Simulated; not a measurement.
**What other settings do to the phonons of CdF2 monolayer (1T)**

Which inputs matter for the phonons of CdF2 monolayer (1T), and which break the run?

Main program and level: unnamed code; DFT PBE, scalar-relativistic, plane waves, PAW.

### 1. Starting point

The cell holds 3 atoms: 1 Cd and 2 F. Cell: a = 3.553 Å, b = 3.553 Å, c = 27.600 Å, α = 90.0°, β = 90.0°, γ = 120.0°. Vacuum lies along c.

### 2. Zone-centre response

The cell comes from relaxations at this level that are not shown. The zone centre comes first: it holds the modes that light can see, as far as symmetry allows. The response to a homogeneous field gives the Born charges and the dielectric tensor, and its change with displacement the Raman tensors.

Contents of input.yaml:

```yaml
crystal:
  lattice:
    - [3.5531597788, 0.0, 0.0]
    - [-1.7765798894, 3.0771266321, 0.0]
    - [0.0, 0.0, 27.6]
  atoms:
    - { symbol: Cd, position: [0.0, 0.0, 0.3623188406] }
    - { symbol: F, position: [0.3333333333, 0.6666666667, 0.3983442834] }
    - { symbol: F, position: [0.6666666667, 0.3333333333, 0.3262933978] }
  periodic: [true, true, false]
kpoints:
  mp_grid: { grid: [12, 12, 1] }
hamiltonian:
  xc: pbe
scf:
  occupations: { method: fixed }
output:
  eigenvalues: true
phonons:
  method: dfpt
  dielectric: true
  raman: true
```

Run with:

```console
$ dft run input.yaml --threads 4 --pin off --max-ram 14336MiB --backend cpu --events-out ev --progress --plain --runs-dir out
```

Numbers of over 12 decimals in the logs are rounded to 6 here.

The program printed:

```text
Warning: phonons.dielectric: true without phonons.rigid_motions: the static dielectric tensor ε⁰ will be withheld (ε∞, Z* and the rows of modes are given); for a crystal or a slab, whose only rigid motions are the translations, set phonons.rigid_motions: translations
Warning: crystal.symmetry: narrowed to the stabiliser of the run's FFT grids — unitary ops 12 → 6. A phonons.method: dfpt run fills in the rows of the dynamical matrix that it does not solve by its symmetry operations, which is exact only for operations that map its FFT grids onto themselves: filled in by any other, the frequencies could depend on the order in which like atoms are typed, or, by more than the grids' own error, on where the crystal sits among the grids' points. Excluded: 6 operations. The run can therefore solve more perturbations, solve them on more k-points, or both, and cost more. [rest of the remark cut]
Engine: dft, aarch64-unknown-linux-gnu
Pseudopotentials: kind: paw
Pseudopotential: Cd, paw, valence charge 20, recommended cutoff 420 eV (normal), Cd.paw
Pseudopotential: F, paw, valence charge 7, recommended cutoff 420 eV (normal), F.paw
Functional definition: PBE
  parameter kappa = 0.804
  parameter beta = 0.066725
  exchange = pbe_x(kappa = kappa, mu = beta*pi^2/3)
  correlation = pbe_c(beta = beta)
Crystal: 3 atoms, lattice volume = 301.765 Å³
Basis set: ecut = 420 eV, 5811 PW (Γ), exchange–correlation on 48×48×384 points (8 copies of the dense FFT grid, shifted against one another)
Bands: 21, of which v1, the nominal top of the filled ones, is band 17 counted from 1 (16 counted from 0)
Symmetry: 12 space group operations
k-points: 43 of 144 (irreducible under 2 space group operations, time reversal used)
Non-local potential: Cd, projectors of the file, l = 0: 3, l = 1: 2, l = 2: 2, l = 3: 1
Non-local potential: F, projectors of the file, l = 0: 2, l = 1: 2, l = 2: 1
PAW form: soft (Blöchl's): semilocal exchange-correlation on the pseudo side does not see the compensation charge
PAW one-centre angular grid: Cd, 590 points (default); XC on 64 Gauss nodes
PAW one-centre angular grid: F, 110 points (default); XC on 64 Gauss nodes
Initial density: superposition of atomic densities (neutral atoms: chi_scale 0, normalization atom), corrected by the library's trained network
Initial wavefunctions: pseudopotential atomic-orbital guess
Functional: x = pbe(κ = 0.804, μ = 0.219515), c = pbe(β = 0.066725)
SCF iter   1: F=—  HF=-9871.955708 eV  |F-HF|=—  |Δ(HF+E_count)|=         —  Δρ=5.32e-4  dr2=4.17e-3  ethr=1.77e-3  ⟨swp⟩=6.5  Hψ=4431  notcnv=0  defer=74
preconditioner: auto → none  [insulator: Δε(μ)=3.860 eV  Ē_g=14.452 eV  n_scr=16 (ndim 8)  ℏωp=10.9 eV  f_vac=0.835  ε∞_Penn≈1.6]
SCF iter   2: F=—  HF=-9871.955752 eV  |F-HF|=—  |Δ(HF+E_count)|=   4.32e-5  Δρ=2.95e-4  dr2=6.84e-4  ethr=1.23e-5  ⟨swp⟩=4.4  Hψ=2710  notcnv=0  defer=86
SCF iter   3: F=—  HF=-9871.956103 eV  |F-HF|=—  |Δ(HF+E_count)|=   3.52e-4  Δρ=4.37e-4  dr2=3.79e-4  ethr=2.01e-6  ⟨swp⟩=3.9  Hψ=1856  notcnv=0  defer=86
SCF iter   4: F=—  HF=-9871.956099 eV  |F-HF|=—  |Δ(HF+E_count)|=   4.91e-6  Δρ=6.40e-5  dr2=1.85e-5  ethr=1.11e-6  ⟨swp⟩=2.6  Hψ=1603  notcnv=0  defer=86
SCF iter   5: F=—  HF=-9871.956182 eV  |F-HF|=—  |Δ(HF+E_count)|=   8.39e-5  Δρ=1.14e-5  dr2=3.13e-7  ethr=5.44e-8  ⟨swp⟩=4.1  Hψ=1879  notcnv=0  defer=86
SCF iter   6: F=—  HF=-9871.956282 eV  |F-HF|=—  |Δ(HF+E_count)|=   9.99e-5  Δρ=4.10e-6  dr2=2.64e-8  ethr=9.21e-10  ⟨swp⟩=3.3  Hψ=2052  notcnv=0  defer=86
SCF iter   7: F=—  HF=-9871.956282 eV  |F-HF|=—  |Δ(HF+E_count)|=   4.59e-8  Δρ=1.58e-6  dr2=4.39e-9  ethr=7.77e-11  ⟨swp⟩=2.7  Hψ=1817  notcnv=0  defer=86
SCF iter   8: F=-9871.956282 eV  HF=-9871.956282 eV  |F-HF|=2.56e-10  |Δ(HF+E_count)|=   1.39e-9  Δρ=1.76e-7  dr2=3.67e-11  ethr=1.00e-12  ⟨swp⟩=20.4  Hψ=9436  notcnv=0
SCF 1 converged in 8 iterations: F = -9871.956282 eV  dr2 = 3.67e-11
  greatest PAW one-centre occupation: 1.000 electrons in one spin orbital (limit 2), on the Cd atom at site 0 (counted from 0), in its partial waves of l = 1
DFPT response loops at Γ: preconditioner auto → none (the input reference at scf.mixing.eps_inf says where Resta's filter doesn't serve); β = 0.50; Broyden in place of MSR1
── the response to a field inside a basis, on 12×12×1 k-points: an SCF that follows is theirs, and a resumed run solves both again ──
Bands: 18, of which v1, the nominal top of the filled ones, is band 17 counted from 1 (16 counted from 0)
k-points: 42 of 144 (irreducible under 2 space group operations, time reversal used)
Initial density: handed on by an earlier stage of this run
Initial wavefunctions: pseudopotential atomic-orbital guess (no wavefunctions were taken with the density)
Eigensolver: Dense (42 Hₖ)
SCF iter   1: F=—  HF=-9871.949611 eV  |F-HF|=—  |Δ(HF+E_count)|=         —  Δρ=2.13e-4  dr2=2.50e-5  ethr=1.00e-1
preconditioner: auto → none  [insulator: Δε(μ)=3.925 eV  Ē_g=11.752 eV  n_scr=16 (ndim 8)  ℏωp=10.9 eV  f_vac=0.835  ε∞_Penn≈1.9]
SCF iter   2: F=—  HF=-9871.949614 eV  |F-HF|=—  |Δ(HF+E_count)|=   3.12e-6  Δρ=8.84e-5  dr2=1.09e-5  ethr=7.36e-8
SCF iter   3: F=—  HF=-9871.949616 eV  |F-HF|=—  |Δ(HF+E_count)|=   1.40e-6  Δρ=5.69e-5  dr2=2.73e-6  ethr=3.21e-8
SCF iter   4: F=—  HF=-9871.949616 eV  |F-HF|=—  |Δ(HF+E_count)|=   1.19e-7  Δρ=4.91e-6  dr2=2.24e-8  ethr=8.03e-9
SCF iter   5: F=—  HF=-9871.949616 eV  |F-HF|=—  |Δ(HF+E_count)|=   1.34e-8  Δρ=1.49e-6  dr2=2.89e-9  ethr=6.59e-11
SCF iter   6: F=-9871.949616 eV  HF=-9871.949616 eV  |F-HF|=3.64e-11  |Δ(HF+E_count)|=  1.26e-10  Δρ=1.50e-7  dr2=2.20e-11  ethr=8.51e-12
SCF 1 converged in 6 iterations: F = -9871.949616 eV  dr2 = 2.20e-11
DFPT response loops at Γ: mixed as the last ones told, above
DFPT response loops at Γ: mixed as the last ones told, above
DFPT response loops at Γ: mixed as the last ones told, above
SCF converged after 8 iterations
Free energy (F): -9871.956282 eV
Harris-Foulkes:  -9871.956282 eV  (|F-HF|=2.56e-10)
Internal energy: -9871.956282 eV  (E = F + TS)
E sigma→0 (E₀):  -9871.956282 eV
Fermi energy:    -8.792111 eV
--- Per-component energies (eV) ---
  E_band       = -994.693209
  E_kinetic    = 916.369472
  E_local      = -61835.995409  (includes V_loc(G=0)·N_el)
  E_nonlocal   = 183.623692
  E_hartree    = 30421.077710
  E_xc         = -334.586815
  E_vxc        = -423.765904  (∫ρ·V_xc dr)
  E_paw        = -4487.240098  (= ΣΔE_a)
  E_vpaw       = -677.084576  (= ΣTr[D̂ρ^β])
  E_aug_tail   = 0.004127  (compensation charges beyond the density's cutoff)
  E_ewald      = 25264.791038
  E_smearing   = -0.000000  (= −TS)
  E_closure    = -0.000000  (closes the sum)
  Σ components = -9871.956282   (vs F -9871.956282, Δ=0.00e0)
--- Band table (eV; the first three rows and the last of 43) ---
  k-point 0: bands = [... 13 lower, -9.9415, -9.5933, -8.7921, -8.7921, -4.9213, -1.5252 (-1.5252°), -0.0945, 0.2040]
  k-point 1: bands = [... 13 lower, -9.9133, -9.5643, -8.8848, -8.8078, -4.7270, -1.3908 (-1.3908°), 0.0085, 0.3186]
  k-point 2: bands = [... 13 lower, -9.9567, -9.4918, -9.1125, -8.8370, -4.1963, -1.0137 (-1.0137°), 0.3151, 0.6592]
  k-point 42: bands = [... 13 lower, -10.4721, -9.9052, -9.0947, -9.0108, -1.6048, 1.2541 (1.2541°), 1.6888, 2.8743]
  ° read free of the cell's end (the report's vacuum.weakly_bound_levels)
--- Phonons (Γ-DFPT): 6 representative perturbations + reference, on 43 of 144 k-points (Σ response iterations 25) ---
  ASR residual: 1.096e-4 → 0.000e0 eV/Å²; symmetrization residual: 4.729e-5 eV/Å²
  The last average, over the group as it would stand without the narrowing to the FFT grids, took up to 1.257e-6 eV/Å² of the zone centre's force constants
  ASR residual per site (eV/Å²): 2.24e-5 1.10e-4 1.04e-4
  Γ frequencies (cm⁻¹): 0.00 0.00 0.00 228.43 228.43 252.48 252.48 287.38 303.89
  ε∞ (high-frequency dielectric tensor):
        1.269409    -0.000000     0.000000
       -0.000000     1.269409    -0.000000
        0.000000    -0.000000     1.084858
  α∞ (the layer's polarisability for a field applied outside it; Å, Gaussian; ε∞ is over the cell's 27.600 Å):
        0.591713    -0.000000     0.000000
       -0.000000     0.591713    -0.000000
        0.000000    -0.000000     0.186378
  ε⁰ (static dielectric tensor): not given — the deck does not say what the cell's rigid motions are, and on a molecule in a box or a wire the rigid rotations would enter the sum over the modes at Γ. For a crystal or a slab, whose only rigid motions are the translations, set phonons.rigid_motions: translations.
  Born effective charges Z* (e; rows j = field, columns β = displacement):
    site 0:
         2.56840    0.00000   -0.00000
         0.00000    2.56840    0.00000
         0.00000   -0.00000    0.74619
    site 1:
        -1.28420    0.00000    0.00000
         0.00000   -1.28420   -0.00000
        -0.00000    0.00000   -0.37310
    site 2:
        -1.28420   -0.00000    0.00000
        -0.00000   -1.28420   -0.00000
         0.00000    0.00000   -0.37310
  Z* charge neutrality: 2.074e-5 e pre-enforcement
  k-mesh period / interband length: 27.6 Å / 0.69 Å = 39.89 at k = (0.0000, 0.0000, 0.0000), direct gap 3.871 eV — 14 or more, which is no proof of convergence; an axis of the mesh has one division: compare the results on two meshes, or along an axis of vacuum in a longer cell
  Raman tensors (in the event stream and the table raman_tensors.tsv): an entry may err by 8.8e-3 Å², one of the second-order susceptibility by 3.6e-21 pm/V (basis, points and sum rule); their sum over the sites missed zero by 4.441e-16 Å² ahead of its enforcement
  optical modes at Γ without the LO–TO term, one row a degenerate level:
      ω (cm⁻¹)  modes    IR ((D/Å)²/amu)  static Raman (Å⁴/amu)  depolarisation
        228.43      2             0.0000                 3.4497           0.750
        252.48      2            10.7184                 0.0000               —
        287.38      1             0.0000                 6.6147           0.050
        303.89      1             0.4524                 0.0000               —
```

Run time: 4.3 min. Hardware: 4 threads of Arm Neoverse V1, shared host; peak memory 2 GiB.

This step gave:

```yaml
gap_on_the_k_mesh: 3.871 eV
sum_rule_residual_before_enforcement: 1.10e-4 eV/Å²
miss_of_the_charge_sum_rule: 2.07e-5 e
point_group: -3m
area_per_atom: 3.645 Å²
highest_optical_mode_at_the_zone_centre_no_lo_to_term: 303.9 cm⁻¹
lowest_optical_zone_centre_mode: 228.4 cm⁻¹
largest_born_charge_third_of_the_trace: 1.961 e
```

Without the LO-TO term. Patterns of degenerate modes are one choice out of their space. Modes at Γ, with each element's share of the kinetic energy:

```
mode  frequency (cm⁻¹)  symmetry  Cd %  F %
   1               0.0  acoustic    75   25
   2               0.0  acoustic    75   25
   3               0.0  acoustic    75   25
   4             228.4        Eg     0  100
   5             228.4        Eg     0  100
   6             252.5        Eu    25   75
   7             252.5        Eu    25   75
   8             287.4       A1g     0  100
   9             303.9       A2u    25   75
```

Displacements in mode 5 (228.4 cm⁻¹), the largest set to 1:
```
Cd1  0.00  0.00  0.00
F2   1.00  0.00  0.00
F3  -1.00  0.00  0.00
```

Displacements in mode 7 (252.5 cm⁻¹), the largest set to 1:
```
Cd1 -0.34  0.00  0.00
F2   1.00  0.00  0.00
F3   1.00  0.00  0.00
```

Before it was imposed, the acoustic sum rule was missed by 1.1e-4 eV/Å² and the charge sum rule by 2.1e-5 e. Small misses are needed for a sound result but don't prove that mesh and cutoff are converged. The lowest optical mode is real, 228 cm⁻¹.

### 3. The dispersion

Stability and thermal properties need the whole zone. Linear response on a 6×6×1 q mesh gives force constants as far as a supercell of that size would, and the tensors from the zone-centre run are typed in so that the long-range dipole term is interpolated apart.

input.yaml, the sections that differ from step 2:

```yaml
phonons:
  method: dfpt
  qmesh: [6, 6, 1]
  temperatures: { t_max: 1000, t_step: 50 }
  qpath:
    path:
      - [0.0, 0.0, 0.0]
      - [0.5, 0.0, 0.0]
      - [0.33333333, 0.33333333, 0.0]
      - [0.0, 0.0, 0.0]
    npoints: 10
  isolated: true
  non_analytic_term:
    high_frequency_dielectric_tensor: [[1.2694, 0.0, 0.0], [0.0, 1.2694, 0.0], [0.0, 0.0, 1.0849]]
    born_effective_charges:
      - { species: Cd, tensor: [[2.5684, 0.0, 0.0], [0.0, 2.5684, 0.0], [0.0, 0.0, 0.7462]] }
      - { species: F, tensor: [[-1.2842, 0.0, 0.0], [0.0, -1.2842, 0.0], [0.0, 0.0, -0.3731]] }
      - { species: F, tensor: [[-1.2842, 0.0, 0.0], [0.0, -1.2842, 0.0], [0.0, 0.0, -0.3731]] }
    source: "zone-centre run at this cell"
# crystal, kpoints, hamiltonian, scf, output: as in step 2
```

The program printed:

```text
Warning: phonons: the dynamical matrix that this run interpolates holds no multipole term above the dipole-dipole one, and a site of this crystal is no centre of inversion, so its interpolated transverse optical and acoustic branches and sound speeds can stay off near Gamma, and the density of states and the thermodynamics with them. What a run solves at a wave vector of phonons.qpoints, Gamma apart, where the deck admits one, is free of this, and under fd what a larger phonons.supercell samples
[...]
Crystal: 3 atoms, lattice volume = 301.765 Å³
Basis set: ecut = 420 eV, 5811 PW (Γ), exchange–correlation on 48×48×384 points (8 copies of the dense FFT grid, shifted against one another)
Bands: 21, of which v1, the nominal top of the filled ones, is band 17 counted from 1 (16 counted from 0)
Symmetry: 12 space group operations
k-points: 19 of 144 (irreducible under 6 space group operations, time reversal used)
[...]
SCF iter   1: F=—  HF=-9871.955376 eV  |F-HF|=—  |Δ(HF+E_count)|=         —  Δρ=5.40e-4  dr2=4.21e-3  ethr=1.77e-3  ⟨swp⟩=6.3  Hψ=1944  notcnv=0  defer=32
[...]
SCF iter  10: F=-9871.956282 eV  HF=-9871.956282 eV  |F-HF|=2.00e-11  |Δ(HF+E_count)|=  1.46e-11  Δρ=2.79e-9  dr2=1.36e-14  ethr=1.00e-12  ⟨swp⟩=7.4  Hψ=2001  notcnv=0
SCF 1 converged in 10 iterations: F = -9871.956282 eV  dr2 = 1.36e-14
[...]
NSCF: frozen V_eff on 19 k-points
[...]
DFPT response loops at q = (0, 0, 0) (fractional): preconditioner auto → none (the input reference at scf.mixing.eps_inf says where Resta's filter doesn't serve); β = 0.50; Broyden in place of MSR1
[...]
SCF converged after 10 iterations
Free energy (F): -9871.956282 eV
[...]
Internal energy: -9871.956282 eV  (E = F + TS)
E sigma→0 (E₀):  -9871.956282 eV
Fermi energy:    -8.792106 eV
[...]
--- Band table (eV; the first three rows and the last of 19) ---
  k-point 0: bands = [... 13 lower, -9.9415, -9.5933, -8.7921, -8.7921, -4.9213, -1.5252 (-1.5252°), -0.0940, 0.2046]
  k-point 1: bands = [... 13 lower, -9.9133, -9.5643, -8.8848, -8.8078, -4.7270, -1.3908 (-1.3908°), 0.0091, 0.3192]
  k-point 2: bands = [... 13 lower, -9.9567, -9.4918, -9.1125, -8.8370, -4.1963, -1.0136 (-1.0136°), 0.3157, 0.6597]
  k-point 18: bands = [... 13 lower, -10.5235, -10.2454, -9.0481, -9.0481, -0.9961, 2.0902, 2.3039, 2.3039]
  ° read free of the cell's end (the report's vacuum.weakly_bound_levels)
--- Phonons (Γ-DFPT): 6 representative perturbations + reference (Σ response iterations 22) ---
  ASR residual: 1.195e-5 → 0.000e0 eV/Å²; symmetrization residual: 9.103e-6 eV/Å²
[...]
ASR residual per site (eV/Å²): 1.19e-5 8.78e-6 8.52e-6
  Γ frequencies (cm⁻¹): 0.00 0.00 0.00 228.43 228.43 252.48 252.48 287.38 303.89
--- Phonons (arbitrary-q DFPT): 7 irreducible q on the 6×6×1 mesh ---
  q = [0.0000, 0.0000, 0.0000] (star 1, of the zone-centre solve; hermiticity 1.89e-6, symmetrization 4.71e-12, taken by the last average 4.42e-8): -0.00 -0.00 0.00 228.43 228.43 252.48 252.48 287.38 303.89
  q = [0.0000, 0.1667, 0.0000] (star 6, 9 solved perturbations on 78 of 144 k-point pairs; hermiticity 1.02e-6, symmetrization 4.88e-9, taken by the last average 9.32e-8): 13.40 42.71 75.19 211.89 234.06 271.16 274.31 284.56 355.03
[...]
q = [0.1667, 0.1667, 0.0000] (star 6, 6 solved perturbations in 666 linear systems a pass and spin channel, the states on 144 of 144 k-point pairs; hermiticity 1.16e-6, symmetrization 5.92e-11, taken by the last average 2.40e-7): 30.72 79.33 113.37 221.88 229.35 232.83 284.55 303.52 359.15
[...]
sum rule: each row above includes the acoustic sum rule's correction from the zone centre's row sums; it moved no ω² by more than (0.35 cm⁻¹)²
  mesh force constants: q→R imaginary residual 1.53e-18; ASR residual 1.195e-5 → 0.000e0 eV/Å²; symmetrization residual 7.105e-15 eV/Å²
  interpolated dispersion: 31 rows × 9 modes
  density of states and harmonic sums: on the 24×24×1 q-mesh, interpolated from the force constants of a 6×6×1 supercell (with the dipole–dipole term of supplied tensors)
  largest difference from the sums on the solved wave vectors: F 2.99e-2 eV, S 3.67e-5 and C_V 6.72e-6 eV/K
  zero-point energy: 0.115728 eV/cell   skipped modes (ω ≤ 0): 3   left out of the sums: 5.79e-4 of the cell's modes: C_V's classical limit lies that fraction below 3 k_B per atom; for a crystal, a wire or a layer, F and S can be off by more, and a phonons.interpolated_qmesh denser along its periods is the remedy for the sampling
```

Run time: 10 min. Hardware: 4 threads; peak memory 2.1 GiB; 40 min of CPU time.

Numbers from this step:

| Property | Result |
| --- | --- |
| sum-rule residual before enforcement | 1.19e-5 eV/Å² |
| lowest frequency on the path | 0 cm⁻¹ |
| highest frequency on the path or at a solved wavevector | 361.3 cm⁻¹ |
| mean frequency | 207.3 cm⁻¹ |
| lowest mode on the q mesh (acoustic modes at Γ apart) | 13.4 cm⁻¹ |
| zero-point energy per atom | 38.58 meV |
| heat capacity at 300 K | 22.60 J/(mol atoms K) |
| vibrational entropy at 300 K | 31.67 J/(mol atoms K) |
| edges of the widest gap between branches, on path and mesh | 150.5, 185 cm⁻¹ |

Frequencies (cm⁻¹) solved at each irreducible wavevector; negative means imaginary. Frequencies by wavevector, by row:

```
q in reciprocal lattice units  star  mode 1  mode 2  mode 3  mode 4  mode 5  mode 6  mode 7  mode 8  mode 9
                        0 0 0     1       0       0       0   228.4   228.4   252.5   252.5   287.4   303.9
                   0 0.1667 0     6    13.4    42.7    75.2   211.9   234.1   271.2   274.3   284.6     355
                   0 0.3333 0     6    37.2    76.8   130.7   193.3   228.3   255.5   292.2   295.7   359.7
                     0 -0.5 0     3    48.6      91   150.5     185   218.6   252.6   300.4   305.1   355.2
              0.1667 0.1667 0     6    30.7    79.3   113.4   221.9   229.3   232.8   284.6   303.5   359.1
              0.1667 0.3333 0    12    46.4     109   141.1     206   214.5   242.4   297.4   308.9   354.6
              0.3333 0.3333 0     2    49.5   137.8   137.8   209.2   209.2   241.2   305.4   305.4   352.2
```

Symmetry leaves 7 wavevectors to solve. The lowest mode among them, the acoustic zeros apart, lies at q = (0, 0.167, 0) and is real, 13.4 cm⁻¹.

(Continued in part 2 of 2.)

[Logs are printed without paths, hosts, clocks, repeated set-up lines and the standing remarks that a program may print on its own settings, such as how far it seeks lower states.]

[Hosts, paths, dates, database ids (printed as entryN), source tags and the programs' standing remarks are cut or masked in the printed files.]
